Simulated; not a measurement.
# Zr2CO2/Zr2CO2 (MXene multilayer): a band-gap study from PBE to G0W0 at the band limit, part 2 of 2

Aim: a best estimate of the quasiparticle gap of Zr2CO2/Zr2CO2 (MXene multilayer), with each correction and its cost laid out.

Density functionals, hybrids, G0W0, plane waves, PAW. Known limits of the many-body steps: not at the basis limit; coarse mesh for a sheet; no spin-orbit coupling.

So far. Step 4 (PBE+SOC): The gap stands −0.02 eV against PBE. Step 5 (HSE06): The gap stands +0.73 eV against PBE.

## 6. G0W0, 6×6×1 mesh, 144 empty bands, screening to 28 eV, PAW set soft_1 files

Now the one-shot GW correction: screening in the RPA, then the self-energy of the levels asked for. This step takes PAW set soft_1 files.

This step: G0W0 on PBE, plane waves, PAW; PAW set soft_1.

File input.yaml:

```yaml
crystal:
  lattice:
    - [3.335242281, 0.0, 0.0]
    - [-1.6676211405, 2.8884045431, 0.0]
    - [0.0, 0.0, 44.6]
  atoms:
    - { symbol: C, position: [0.0, 0.0, 0.4314484477] }
    - { symbol: Zr, position: [0.3333333333, 0.6666666667, 0.4625940756] }
    - { symbol: Zr, position: [0.6666666667, 0.3333333333, 0.4003427258] }
    - { symbol: O, position: [0.6666666667, 0.3333333333, 0.4815601139] }
    - { symbol: O, position: [0.3333333333, 0.6666666667, 0.3801223621] }
    - { symbol: C, position: [0.0, 0.0, 0.5685515523] }
    - { symbol: Zr, position: [0.3333333333, 0.6666666667, 0.5996572742] }
    - { symbol: Zr, position: [0.6666666667, 0.3333333333, 0.5374059244] }
    - { symbol: O, position: [0.6666666667, 0.3333333333, 0.6198776379] }
    - { symbol: O, position: [0.3333333333, 0.6666666667, 0.5184398861] }
  periodic: [true, true, false]
kpoints:
  mp_grid: { grid: [6, 6, 1] }
hamiltonian:
  xc: pbe
  pseudopotentials: { kind: paw, paw: { folder: soft_1 } }
scf:
  occupations: { method: fixed }
gw:
  n_empty_bands: 144
  ecut_chi: 28
  qp_bands: [v3, c3]
  qp_kpoints: band_edges
  screening: { model: contour_deformation }
```

Launch:

```
dft run input.yaml --threads 4 --pin off --max-ram 17510MiB --backend cpu --events-out ev --progress --plain --runs-dir out
```

Numbers of over 12 decimals in the logs are rounded to 6 here.

What it wrote:

```text
[...]
Crystal: 10 atoms, lattice volume = 429.655 Å³
Basis set: ecut = 420 eV, 8513 PW (Γ)
Bands: 50, of which v1, the nominal top of the filled ones, is band 40 counted from 1 (39 counted from 0)
Symmetry: 12 space group operations
[...]
k-points: 7 of 36
[...]
1    39     -6.0508   -20.0913     3.0500   -17.2495  0.7424    -5.8439    -5.8427  root
[...]
6    40     -7.4137   -20.2070     3.4654   -16.8781  0.7165    -7.2778    -7.2772  root
     6    41     -3.3508   -11.2946    -4.3644   -16.8931  0.7545    -2.0448    -2.1168  root
     6    42     -3.2128   -11.2520    -4.5059   -17.0254  0.7503    -1.8632    -1.9454  root
     6    43     -2.3284   -10.2843    -4.8455   -16.4177  0.7353    -0.9464    -1.0405  root
[key lines of the parts left out:]
SCF converged after 15 iterations
Free energy (F): -19519.390008 eV
Fermi energy:    -5.287793 eV
```

The job ended after 73 s (4 threads of Arm Neoverse V1, shared host; peak memory 1.3 GiB).

This step gave:

```
bands summed                                 : 184
plane waves in the screening matrix          : 177
G0W0 gap on the mesh                         : 1.329 eV
k of the valence top                         : 0, 0, 0
k of the conduction bottom                   : 0, -0.5, 0
starting gap on the mesh                     : 0.7943 eV
least direct G0W0 gap on the computed points : 2.516 eV
```

The gap on the mesh goes from 0.79 eV to 1.33 eV, a correction of +0.53 eV. Between the two edge states, bare exchange in place of the xc potential would open the gap by 6.11 eV, and correlation takes back 5.58 eV.

## 7. G0W0, 6×6×1 mesh, 344 empty bands, screening to 50 eV, PAW set soft_1 files

Another rung: the empty bands reach about as high as the screening cutoff, so the two stay in balance.

input.yaml, as its differences from that of step 6:

```diff
@@ -24,5 +24,6 @@
   occupations: { method: fixed }
+  convergence: { dr2_threshold: 1.0e-10 }
 gw:
-  n_empty_bands: 144
-  ecut_chi: 28
+  n_empty_bands: 344
+  ecut_chi: 50.0
   qp_bands: [v3, c3]
```

What it wrote:

```text
[...]
Crystal: 10 atoms, lattice volume = 429.655 Å³
Basis set: ecut = 420 eV, 8513 PW (Γ)
Bands: 50, of which v1, the nominal top of the filled ones, is band 40 counted from 1 (39 counted from 0)
Symmetry: 12 space group operations
[...]
k-points: 7 of 36
[...]
SCF iter   1: F=—  HF=-19532.323728 eV  |F-HF|=—  |Δ(HF+E_count)|=         —  Δρ=9.54e-2  dr2=4.97e1  ethr=3.10e-3  ⟨swp⟩=7.6  Hψ=1916  notcnv=0  defer=54
[...]
SCF iter  18: F=-19519.390008 eV  HF=-19519.390008 eV  |F-HF|=2.98e-10  |Δ(HF+E_count)|=  6.55e-11  Δρ=7.25e-8  dr2=3.07e-11  ethr=1.00e-12  ⟨swp⟩=20.1  Hψ=1889  notcnv=0
SCF 1 converged in 18 iterations: F = -19519.390008 eV  dr2 = 3.07e-11
[...]
G₀W₀ screening: q 1/7
[... further progress lines ...]
SCF converged after 18 iterations
Free energy (F): -19519.390008 eV
[...]
Internal energy: -19519.390008 eV  (E = F + TS)
E sigma→0 (E₀):  -19519.390008 eV
Fermi energy:    -5.287839 eV
[...]
--- Band table (eV; the first three rows and the last of 7) ---
  k-point 0: bands = [... 36 lower, -5.3168, -5.3168, -5.2878, -5.2878, -3.5868, -3.5868, -3.4211, -3.4211, ... 6 higher]
  k-point 1: bands = [... 36 lower, -6.1828, -6.0717, -6.0509, -5.9096, -3.8146, -3.6475, -2.7703, -2.6392, ... 6 higher]
  k-point 2: bands = [... 36 lower, -6.6700, -6.4658, -6.3820, -6.3582, -4.2617, -3.8359, -2.0231, -1.9514, ... 6 higher]
  k-point 6: bands = [... 36 lower, -7.5218, -7.4878, -7.4137, -7.4137, -3.3508, -3.2128, -2.3284, -2.3284, ... 6 higher]
[...]
0    38     -5.3168   -18.4231     1.9908   -16.6549  0.7389    -5.0953    -5.0942  root
     0    39     -5.2878   -18.5219     2.0107   -16.7374  0.7391    -5.0627    -5.0616  root
     0    40     -5.2878   -18.5219     2.0107   -16.7374  0.7391    -5.0627    -5.0616  root
     0    41     -3.5868   -10.9749    -4.6105   -16.5348  0.7510    -2.6029    -2.6374  root
     0    42     -3.5868   -10.9749    -4.6105   -16.5348  0.7510    -2.6029    -2.6374  root
     0    43     -3.4211   -11.1612    -4.6338   -16.7692  0.7474    -2.4085    -2.4470  root
     1    38     -6.0717   -17.6032     1.7928   -15.9653  0.7346    -5.9176    -5.9168  root
     1    39     -6.0509   -20.0913     2.9135   -17.2495  0.7308    -5.9793    -5.9791  root
     1    40     -5.9096   -17.8926     1.8397   -16.2294  0.7367    -5.7339    -5.7331  root
     1    41     -3.8146   -11.0849    -4.2842   -16.2482  0.7512    -2.9079    -2.9355  root
     1    42     -3.6475   -11.4408    -4.1619   -16.4876  0.7487    -2.7333    -2.7625  root
     1    43     -2.7703   -11.3039    -4.8240   -17.1256  0.7378    -1.7281    -1.7726  root
     2    38     -6.4658   -17.9590     2.1584   -15.9000  0.7298    -6.3666    -6.3663  root
     2    39     -6.3820   -18.1075     2.1769   -16.0376  0.7310    -6.2753    -6.2750  root
     2    40     -6.3582   -19.6871     2.7955   -16.9700  0.7295    -6.2800    -6.2798  root
     2    41     -4.2617   -11.7830    -3.7378   -16.3454  0.7528    -3.4152    -3.4372  root
     2    42     -3.8359   -12.4645    -3.6433   -16.9800  0.7448    -2.9352    -2.9637  root
     2    43     -2.0231   -10.9388    -5.2155   -17.1591  0.7220    -0.9809    -1.0182  root
     3    38     -6.4905   -19.9418     2.9312   -17.0853  0.7270    -6.4158    -6.4156  root
     3    39     -6.3806   -18.7167     2.4340   -16.3711  0.7303    -6.2925    -6.2922  root
     3    40     -6.3731   -18.4852     2.3737   -16.2030  0.7302    -6.2818    -6.2816  root
     3    41     -4.4935   -11.9557    -3.5415   -16.2854  0.7538    -3.6847    -3.7053  root
     3    42     -3.9197   -12.6514    -3.5362   -17.0511  0.7434    -3.0279    -3.0561  root
     3    43     -2.0722   -10.9579    -5.2395   -17.2021  0.7185    -1.0337    -1.0675  root
     6    38     -7.4878   -17.9682     2.7323   -15.2374  0.7119    -7.4863    -7.4863  root
     6    39     -7.4137   -20.2070     3.3228   -16.8781  0.7053    -7.4198    -7.4198  root
     6    40     -7.4137   -20.2070     3.3228   -16.8781  0.7053    -7.4198    -7.4198  root
     6    41     -3.3508   -11.2946    -4.6173   -16.8931  0.7469    -2.3299    -2.3696  root
     6    42     -3.2128   -11.2520    -4.7730   -17.0254  0.7429    -2.1684    -2.2125  root
     6    43     -2.3284   -10.2843    -5.1616   -16.4177  0.7286    -1.3108    -1.3566  root
```

It took 3.1 min on 4 threads; peak memory 2.6 GiB; 12 min of CPU time.

This step gave:

```yaml
bands_summed: 384
plane_waves_in_the_screening_matrix: 297
q_points_in_the_mesh: 36
g0w0_gap_on_the_mesh: 1.356 eV
k_of_the_valence_top: 0, 0, 0
k_of_the_conduction_bottom: 0, -0.5, 0
starting_gap_on_the_mesh: 0.7943 eV
z_at_the_valence_top: 0.7391
z_at_the_conduction_bottom: 0.7538
least_direct_g0w0_gap_on_the_computed_points: 2.424 eV
```

Against the run with 6×6×1 mesh, 144 empty bands, screening to 28 eV, PAW set soft_1 files, the gap moves by +0.03 eV.

Limits: finite bands, cutoff and mesh; coarse mesh for a sheet; no spin-orbit coupling. v1 is the top filled band, c1 the lowest empty one. The levels before and after the correction (eV, zero at the valence-band top of each column):

```tsv
	conduction bottom	valence top
Kohn-Sham	0.79	0.00
G0W0	1.36	0.00
```

```tsv
	level	occupation	energy (eV)
Kohn-Sham	Γ v3	2	-0.029
Kohn-Sham	Γ v2-v1	2	0.000
Kohn-Sham	Γ c1-c2	0	1.701
Kohn-Sham	Γ c3	0	1.867
Kohn-Sham	(0 -0.5 0) v3	2	-1.203
Kohn-Sham	(0 -0.5 0) v2	2	-1.093
Kohn-Sham	(0 -0.5 0) v1	2	-1.085
Kohn-Sham	(0 -0.5 0) c1	0	0.794
Kohn-Sham	(0 -0.5 0) c2	0	1.368
Kohn-Sham	(0 -0.5 0) c3	0	3.216
G0W0	Γ v3	2	-0.033
G0W0	Γ v2-v1	2	0.000
G0W0	Γ c1-c2	0	2.424
G0W0	Γ c3	0	2.615
G0W0	(0 -0.5 0) v3	2	-1.354
G0W0	(0 -0.5 0) v2	2	-1.231
G0W0	(0 -0.5 0) v1	2	-1.220
G0W0	(0 -0.5 0) c1	0	1.356
G0W0	(0 -0.5 0) c2	0	2.005
G0W0	(0 -0.5 0) c3	0	3.994
```

How the two edges are built up, in eV (the quasiparticle level is the starting level plus Σx plus Σc less Vxc):

```tsv
run	edge	start	Σx	Σc	Vxc	Z	QP
184 bands	valence top	-5.29	-18.52	2.25	-16.74	0.75	-4.82
184 bands	conduction bottom	-4.49	-11.96	-3.33	-16.29	0.76	-3.50
384 bands	valence top	-5.29	-18.52	2.01	-16.74	0.74	-5.06
384 bands	conduction bottom	-4.49	-11.96	-3.54	-16.29	0.75	-3.71
```

## 8. The ladder

Times are wall times on 4 threads of Arm Neoverse V1, shared host, good to a factor of about two. G0W0 rows are gaps on the mesh, lowered by the amount that the mesh misses the start's edges, a rough step that assumes the same correction there.

```tsv
level	gap (eV)	least direct gap (eV)	time
PBE	0.79	1.70	9.5 s
PBE+SOC	0.78	1.68	44 s
HSE06	1.52	2.60	2.7 min
G0W0@PBE (144 empty bands)	1.33	-	73 s
G0W0@PBE (344 empty bands)	1.36	-	3.1 min
```

## 9. Adding up the best estimate

```tsv
term	eV	running total (eV)
G0W0 on the mesh, top rung	1.356	1.356
to the limit, by a line in one over the bands through the two top rungs	+0.025	1.382
spin-orbit change, from PBE	−0.016	1.366
```

## 10. Outcome

| Item | Value |
| --- | --- |
| PBE gap | 0.79 eV, indirect |
| HSE06 | 1.52 eV |
| G0W0, top rung on the mesh | 1.36 eV |
| best estimate, G0W0@PBE with spin-orbit change | 1.37 eV |
| GW settings of the top rung | 6×6×1 mesh, 344 empty bands, screening to 50 eV, PAW set soft_1 files |
| known limits | one-shot GW, static lattice; one k mesh, untested; coarse mesh for a sheet |

The best estimate for G0W0@PBE is 1.37 eV, indirect by PBE+SOC, against 0.78 eV at the start (both with spin-orbit coupling). The limit rests on the two highest rungs, unchecked by another pair. Among the functionals HSE06 comes nearest: +0.14 eV from the estimate without its spin-orbit term (1.38 eV). All runs took 9.4 min, 46 % of it in G0W0. Here neighbouring layers have come within bonding distance, so this is no stack of separate sheets. The mesh in the plane is coarse for a sheet; gap and any exciton binding can still move on denser ones.

[Paths, hosts, dates, memory and timing lines, banners, echoed tables and standing remarks are left out of the program output.]

[Logs are printed without paths, hosts, clocks, repeated set-up lines and the standing remarks that a program may print on its own settings, such as how far it seeks lower states.]

[Runs of the session that timed out or met a known fault of the program may be left out.]

[Cells called generated may have been cut or substituted from an entry of the Crystallography Open Database or the Materials Project.]

[Hosts, paths, dates, database ids (printed as entryN), source tags and the programs' standing remarks are cut or masked in the printed files.]
